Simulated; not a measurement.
An input for the program (MoSeS (2H monolayer (Janus))):

```yaml
crystal:
  lattice:
    - [3.2678576686, 0.0, 0.0]
    - [-1.6339288343, 2.830047757, 0.0]
    - [0.0, 0.0, 29.7]
  atoms:
    - { symbol: Mo, position: [0.3333333333, 0.6666666667, 0.5029506956] }
    - { symbol: S, position: [0.6666666667, 0.3333333333, 0.5542293735] }
    - { symbol: Se, position: [0.6666666667, 0.3333333333, 0.4457773793] }
  periodic: [true, true, false]
kpoints:
  mp_grid: { grid: [6, 6, 1] }
  band_path:
    path: [[0.0, 0.0, 0.0], [0.5, 0.0, 0.0], [0.3333333333, 0.3333333333, 0.0]]
    npoints: 1
hamiltonian:
  xc: hse06
  pseudopotentials: { kind: paw, paw: { folder: soft_1 } }
scf:
  occupations: { method: fixed }
  n_extra_bands: 5
output:
  eigenvalues: true
```

```sh
dft run input.yaml --threads 4 --pin off --max-ram 17510MiB --backend cpu --events-out ev --progress --plain --runs-dir out
```

Q: Estimate wall time and host memory on 4 threads of Arm Neoverse V2, shared host.

It took 45 s; on shared hardware allow 22 s to 90 s. Peak host memory was 3.5 GiB. The sizes that set the cost: 5499 plane waves a state, 7 irreducible k points and 19 SCF cycles.

Exact exchange couples every pair of k points and filled bands, so it costs far more than a semilocal run.

[Paths, hosts, dates, memory and timing lines, banners, echoed tables and standing remarks are left out of the program output.]

[Logs are printed without paths, hosts, clocks, repeated set-up lines and the standing remarks that a program may print on its own settings, such as how far it seeks lower states.]

[Runs of the session that timed out or met a known fault of the program may be left out.]

[Cells called generated may have been cut or substituted from an entry of the Crystallography Open Database or the Materials Project.]

[Hosts, paths, dates, database ids (printed as entryN), source tags and the programs' standing remarks are cut or masked in the printed files.]
